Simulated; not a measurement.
# Lattice dynamics of AlInH6 (built on the sites of a database entry of AlH3), part 2 of 2

Wanted: phonon frequencies of AlInH6 (built on the sites of a database entry of AlH3) and what follows from them.

DFT PBEsol, scalar-relativistic, plane waves, PAW.

So far. Step 4 (Relaxing to small forces for the phonons): The largest force component left is 0.48 meV/Å and the pressure is 0.004 GPa, within the tolerances set. The cell now holds 9.55 Å³/atom. Step 5 (Linear response at the zone centre): Before it was imposed, the acoustic sum rule was missed by 4.9e-5 eV/Å² and the charge sum rule by 0.0015 e. Small misses are needed for a sound result but don't prove that mesh and cutoff are converged. The relaxed cell has a = 4.606, c = 12.478 Å (conventional setting).

The structure was built from a prototype and need not be the compound's stable phase.

**6. Response at finite wavevector**

Stability and thermal properties need the whole zone. Linear response on a 3×3×3 q mesh gives force constants as far as a supercell of that size would, and the tensors from the zone-centre run are typed in so that the long-range dipole term is interpolated apart.

The input, input.yaml:

```yaml
crystal:
  lattice:
    - [2.3028980635, 1.3295771717, 4.1594439441]
    - [-2.3028980635, 1.3295771717, 4.1594439441]
    - [0.0, -2.6591592788, 4.1594423665]
  atoms:
    - { symbol: Al, position: [0.0, 0.0, 0.0] }
    - { symbol: In, position: [0.5, 0.5, 0.5] }
    - { symbol: H, position: [0.9165814507, 0.6106356623, 0.2351242683] }
    - { symbol: H, position: [0.2351242683, 0.9165814507, 0.6106356623] }
    - { symbol: H, position: [0.6106356623, 0.2351242683, 0.9165814507] }
    - { symbol: H, position: [0.0834185493, 0.3893643377, 0.7648757317] }
    - { symbol: H, position: [0.7648757317, 0.0834185493, 0.3893643377] }
    - { symbol: H, position: [0.3893643377, 0.7648757317, 0.0834185493] }
kpoints:
  mp_grid: { grid: [9, 9, 9] }
hamiltonian:
  xc: pbesol
scf:
  occupations: { method: fixed }
output:
  eigenvalues: true
phonons:
  method: dfpt
  qmesh: [3, 3, 3]
  temperatures: { t_max: 1000, t_step: 50 }
  qpath:
    path:
      - [[0.0, 0.0, 0.0], [-0.5, -0.5, -0.5], [-0.5, -0.23478539, -0.76521461]]
      - [[-0.23478539, 0.23478539, -0.5], [0.0, 0.0, -0.5], [0.0, 0.0, 0.0], [0.0, 0.36739269, -0.36739269]]
      - [[-0.36739269, 0.0, -0.63260731], [-0.5, 0.0, -0.5], [0.0, 0.0, 0.0]]
    npoints: 10
  non_analytic_term:
    high_frequency_dielectric_tensor: [[5.8036, 0.0, 0.0], [0.0, 5.8036, 0.0], [0.0, 0.0, 6.2741]]
    born_effective_charges:
      - { species: Al, tensor: [[2.7103, 0.9782, 0.0], [-0.9782, 2.7103, 0.0], [0.0, 0.0, 3.1605]] }
      - { species: In, tensor: [[3.0851, -0.5825, 0.0], [0.5825, 3.0851, 0.0], [0.0, 0.0, 3.3148]] }
      - { species: H, tensor: [[-0.6754, -0.0634, -0.0143], [0.0685, -1.2565, -0.4893], [0.0509, -0.4914, -1.0792]] }
      - { species: H, tensor: [[-1.1089, -0.3189, 0.4309], [-0.187, -0.8229, 0.2323], [0.4001, 0.2898, -1.0792]] }
      - { species: H, tensor: [[-1.1134, 0.1844, -0.4166], [0.3163, -0.8184, 0.257], [-0.451, 0.2016, -1.0792]] }
      - { species: H, tensor: [[-0.6754, -0.0634, -0.0143], [0.0685, -1.2565, -0.4893], [0.0509, -0.4914, -1.0792]] }
      - { species: H, tensor: [[-1.1089, -0.3189, 0.4309], [-0.187, -0.8229, 0.2323], [0.4001, 0.2898, -1.0792]] }
      - { species: H, tensor: [[-1.1134, 0.1844, -0.4166], [0.3163, -0.8184, 0.257], [-0.451, 0.2016, -1.0792]] }
    source: "zone-centre run at this cell"
```

Command:

```console
dft run input.yaml --threads 8 --pin off --max-ram 14336MiB --backend cpu --events-out ev --progress --plain --runs-dir out
```

Elapsed: 12 min, on 8 threads of Arm Neoverse V2, shared host; peak memory 2.5 GiB; 1.6 h of CPU time.

This step gave:

- sum-rule residual before enforcement: 6.16e-5 eV/Å²
- lowest frequency on the path: 0 cm⁻¹
- highest frequency on the path or at a solved wavevector: 1771 cm⁻¹
- mean frequency: 776.3 cm⁻¹
- Debye temperature (second moment): 1722 K
- logarithmic mean frequency: 557.9 cm⁻¹
- lowest mode on the q mesh (acoustic modes at Γ apart): 58.86 cm⁻¹
- zero-point energy per atom: 144.4 meV
- heat capacity at 300 K: 11.40 J/(mol atoms K)
- vibrational entropy at 300 K: 11.53 J/(mol atoms K)
- edges of the widest gap between branches, on path and mesh: 944.4, 1150 cm⁻¹

Frequencies (cm⁻¹) solved at each irreducible wavevector; negative means imaginary. Frequencies by wavevector, by row:

```
q in reciprocal lattice units  star  mode 1  mode 2  mode 3  mode 4  mode 22  mode 23  mode 24
                        0 0 0     1       0       0       0   177.2     1528     1528     1771
                   0 0 0.3333     6      83    86.2    93.6   192.2     1490     1698     1748
              0 0.3333 0.3333     6    58.9    60.9    94.5   214.8     1540     1646     1737
             0 0.3333 -0.3333     6    69.3      91    93.2   213.2     1530     1702     1706
         0.3333 0.3333 0.3333     2    78.6    78.6   109.1   193.5     1472     1698     1747
        0.3333 0.3333 -0.3333     6    69.6    86.2    97.4   215.2     1529     1701     1704
```

Interpolated from a 3×3×3 q mesh, with the LO-TO term (at Γ the limit along the path; where Γ stands inside the path, tables give the limit on arrival). Phonon branches along the path, in cm⁻¹:

```
     point  branch 1  branch 2  branch 3  branch 4  branch 21  branch 22  branch 23  branch 24
         Γ         0         0         0       177       1528       1528       1672       1771
   halfway        63        63        91       187       1496       1496       1689       1759
         T        92        92       124       202       1420       1420       1717       1722
   halfway        80        84       106       210       1488       1492       1704       1708
        H2        68        69        99       213       1528       1531       1697       1698
jump to H0        68        69        99       213       1528       1531       1697       1698
   halfway        83        88       102       211       1479       1496       1711       1713
         L        94        99       106       194       1418       1460       1722       1724
   halfway        69        71        79       189       1471       1507       1689       1758
         Γ         0         0         0       177       1490       1528       1675       1771
   halfway        57        86        93       195       1449       1528       1682       1751
        S0        69        84        85       216       1484       1530       1693       1707
jump to S2        69        84        85       216       1484       1530       1693       1707
   halfway        66        70        71       220       1512       1533       1666       1715
         F        58        64        68       221       1524       1549       1649       1718
   halfway        54        54        99       199       1505       1535       1650       1752
         Γ         0         0         0       177       1499       1528       1674       1771
```

The phonon density of states has structure finer than the step of the table below, so its rows give means over 50 cm⁻¹, whole bins alone (the curve runs from 10 to 1770 cm⁻¹). Peaks (cm⁻¹: height): 90.0: 0.0626, 210.0: 0.0549, 450.0: 0.0388, 550.0: 0.0293, 930.0: 0.0873, 1530.0: 0.0271, 1710.0: 0.0265.

Tetrahedra on a 18×18×18 mesh, mean over bins of 20 cm-1. Interpolated from a 3×3×3 q mesh. Phonon density of states against wavenumber; means over each step:

```
wavenumber (cm⁻¹)  phonon density of states (1/cm⁻¹/cell)
               50                                  0.0227
              100                                  0.0361
              150                                 0.00172
              200                                  0.0333
              250                                  0.0258
              300                                       0
              350                                       0
              400                                  1.9e-4
              450                                  0.0226
              500                                  0.0204
              550                                  0.0255
              600                                  0.0217
              650                                  0.0161
              700                                  0.0105
              750                                 0.00441
              800                                  0.0222
              850                                  0.0250
              900                                  0.0455
              950                                  0.0258
             1000                                       0
             1050                                       0
             1100                                       0
             1150                                  9.1e-4
             1200                                 0.00482
             1250                                 0.00602
             1300                                 0.00718
             1350                                 0.00745
             1400                                 0.00907
             1450                                  0.0129
             1500                                  0.0230
             1550                                 0.00856
             1600                                  1.5e-6
             1650                                 0.00598
             1700                                  0.0225
```

The partial phonon density of states has structure finer than the step of the table below, so its rows give means over 100 cm⁻¹, whole bins alone (the curve runs from -10 to 1834 cm⁻¹). Peaks (cm⁻¹: height): Al 222.0: 0.0455; H 454.0: 0.0304, 546.8: 0.0271, 801.9: 0.0283, 929.5: 0.0590, 1521.1: 0.0265, 1706.7: 0.0246; In 82.8: 0.0517.

Phonopy on the run's constants, 15x15x15 mesh, Gaussian sigma 13.2 cm-1. Interpolated from a 3×3×3 q mesh. The partial phonon density of states by wavenumber; means over each step; values in 1/cm⁻¹/cell:

```
wavenumber (cm⁻¹)       Al        H       In
              100  0.00181   4.1e-4   0.0253
              200   0.0225  0.00264  0.00190
              300  0.00242   2.6e-4   2.4e-4
              400   2.8e-5  0.00430   1.4e-5
              500   4.2e-4   0.0235   5.3e-5
              600   5.6e-4   0.0206   5.5e-5
              700   1.7e-4  0.00996   2.6e-5
              800   3.8e-4   0.0169   7.3e-5
              900   9.9e-4   0.0395   1.7e-4
             1000   4.3e-5  0.00221   6.6e-6
             1100        0   7.4e-5        0
             1200   1.3e-6  0.00430        0
             1300   1.8e-5  0.00687        0
             1400   4.3e-5  0.00915   2.7e-6
             1500   1.6e-4   0.0188   2.0e-5
             1600   8.9e-6  0.00105   3.6e-7
             1700   1.1e-4   0.0174   1.7e-5
```

Harmonic thermodynamic functions per atom, from the density of states. Interpolated from a 3×3×3 q mesh. Thermodynamic functions, by row:

```
T (K)  F_vib (meV/atom)  S (J/mol-atom/K)  C_V (J/mol-atom/K)
    0             144.4                 0                   0
   50             144.2             1.243               2.256
  100             142.9             3.506               4.386
  200             137.1             7.633               7.952
  300             127.2             11.53                11.4
  400             113.3             15.21               14.26
  500             95.75             18.65                16.5
  600             74.76             21.81                18.2
  700             50.62             24.72                19.5
  800              23.6             27.39               20.48
  900             -6.08             29.85               21.24
 1000            -38.21             32.12               21.83
```

Harmonic mean-square displacement, third of the trace. Interpolated from a 3×3×3 q mesh. Mean square displacements, by row:

```
T (K)  Al1 U_eq (Å²)  In2 U_eq (Å²)  H3 U_eq (Å²)  H4 U_eq (Å²)  H5 U_eq (Å²)  H6 U_eq (Å²)  H7 U_eq (Å²)  H8 U_eq (Å²)
    0         0.0031        0.00179        0.0216        0.0216        0.0216        0.0216        0.0216        0.0216
  100        0.00428        0.00375       0.02254       0.02254       0.02254       0.02254       0.02254       0.02254
  300        0.00958        0.01036       0.02813       0.02813       0.02813       0.02813       0.02813       0.02813
  600        0.01843        0.02055       0.04188       0.04188       0.04188       0.04188       0.04188       0.04188
```

Symmetry leaves 6 wavevectors to solve. The lowest mode among them, the acoustic zeros apart, lies at q = (0, 0.333, 0.333) and is real, 58.9 cm⁻¹.

**7. Isotope substitution, element H, natural mass 1.008 amu**

An isotope changes the mass and not the force constants, so no new electronic calculation is needed; the shifts show which modes move this element.

The same force constants with the mass of H changed from 1.008 to 2.014 u (phonopy, no LO-TO term). Both lists are sorted by frequency; levels can cross, so a row need not hold one and the same mode. Modes under 3 cm⁻¹ are left out. Isotope shifts, by row, the first 40 of 60 rows:

```
         q  rank  natural mass (cm⁻¹)  changed mass (cm⁻¹)
     0 0 0     4                177.2                167.3
     0 0 0     5                177.2                167.3
     0 0 0     6                228.8                207.9
     0 0 0     7                452.2                  322
     0 0 0     8                455.1                  322
     0 0 0     9                455.1                349.7
     0 0 0    10                521.7                377.9
     0 0 0    11                521.7                377.9
     0 0 0    12                743.4                525.9
     0 0 0    13                784.9                555.2
     0 0 0    14                791.7                587.2
     0 0 0    15                791.7                587.2
     0 0 0    16                899.7                649.4
     0 0 0    17                942.4                666.7
     0 0 0    18                942.4                666.7
     0 0 0    19                 1191                842.2
     0 0 0    20                 1191                842.2
     0 0 0    21                 1485                 1057
     0 0 0    22                 1528                 1088
     0 0 0    23                 1528                 1088
     0 0 0    24                 1771                 1253
0 0 0.3333     1                83.03                82.18
0 0 0.3333     2                86.21                85.48
0 0 0.3333     3                93.63                92.37
0 0 0.3333     4                192.2                180.8
0 0 0.3333     5                213.2                201.6
0 0 0.3333     6                230.7                221.8
0 0 0.3333     7                455.3                323.9
0 0 0.3333     8                478.1                338.7
0 0 0.3333     9                515.8                374.2
0 0 0.3333    10                544.2                395.8
0 0 0.3333    11                607.7                433.8
0 0 0.3333    12                  695                495.9
0 0 0.3333    13                787.9                559.9
0 0 0.3333    14                818.5                600.1
0 0 0.3333    15                883.1                635.9
0 0 0.3333    16                916.1                651.3
0 0 0.3333    17                933.5                662.8
0 0 0.3333    18                939.4                680.4
0 0 0.3333    19                 1313                930.6
```

A mode of this element alone would shift by -29.26 %. The highest zone-centre frequency without the field goes from 1771.1 to 1253.0 cm⁻¹ (-29.3 %). The product of the frequency ratios over all optical modes at Γ is 0.002; the product rule, (m/m′)^(3k/2) (M′/M)^(3/2) with k = 6 such atoms and M the mass of the cell, gives 0.002.

**8. Isotope substitution, element In, natural mass 114.818 amu**

The same for In, from 114.82 to 112.90 u.

A mode of this element alone would shift by +0.84 %. The highest zone-centre frequency without the field goes from 1771.1 to 1771.1 cm⁻¹ (+0.0 %). The product of the frequency ratios over all optical modes at Γ is 1.006; the product rule, (m/m′)^(3k/2) (M′/M)^(3/2) with k = 1 such atoms and M the mass of the cell, gives 1.006.

**9. Summary of results**

| Quantity | Value |
| --- | --- |
| space group after relaxation (within 0.01 Å) | R-3 |
| volume per atom | 9.55 Å³ |
| gap on the k-mesh | 0.492 eV |
| highest optical mode at the zone centre (no LO-TO term) | 1771 cm⁻¹ |
| top of the zone-centre spectrum with the field | 1771 cm⁻¹ |
| lowest optical zone-centre mode | 177 cm⁻¹ |
| mean high-frequency dielectric constant | 5.96 |
| mean static dielectric constant | 20.0 |
| largest Born charge (third of the trace) | 3.16 e |
| lowest mode on the q mesh (acoustic modes at Γ apart) | 58.9 cm⁻¹ |
| highest frequency on the path or at a solved wavevector | 1771 cm⁻¹ |
| zero-point energy per atom | 144 meV |
| heat capacity at 300 K | 11.4 J/(mol atoms K) |
| vibrational entropy at 300 K | 11.5 J/(mol atoms K) |
| Debye temperature (second moment) | 1722 K |
| imaginary modes on the 3×3×3 q mesh | none |

**Reading.** The structure is a minimum as far as tested: no mode is imaginary at the 6 irreducible wavevectors of the 3×3×3 mesh, and the softest away from the acoustic zeros lies at 59 cm⁻¹. Without the field, the optical modes at Γ span 177 to 1771 cm⁻¹. The highest mode in this list at Γ, 1771.1 cm⁻¹, is mostly motion of H (100 % of the kinetic energy). The macroscopic field leaves the top of the zone-centre spectrum where it is. Lattice motion raises the mean dielectric constant from 5.960 to 20.04. The strongest infrared line is at 1528 cm⁻¹. Averaged over orientations, the strongest Raman line at 532 nm and 300 K is at 785 cm⁻¹. The tensors are the static, non-resonant ones, while 532 nm light (2.33 eV) lies above the computed gap. On the path and the mesh, the widest gap between branches runs from 944 to 1150 cm⁻¹. The program warns that the interpolation holds no quadrupole term, so branches close to Γ can be off in this crystal. The starting cell was built on a prototype and not taken from a measurement, so the phase need not exist. These are harmonic frequencies at zero temperature: anharmonic shifts, linewidths and thermal expansion are left out.

[Logs are printed without paths, hosts, clocks, repeated set-up lines and the standing remarks that a program may print on its own settings, such as how far it seeks lower states.]

[Hosts, paths, dates, database ids (printed as entryN), source tags and the programs' standing remarks are cut or masked in the printed files.]
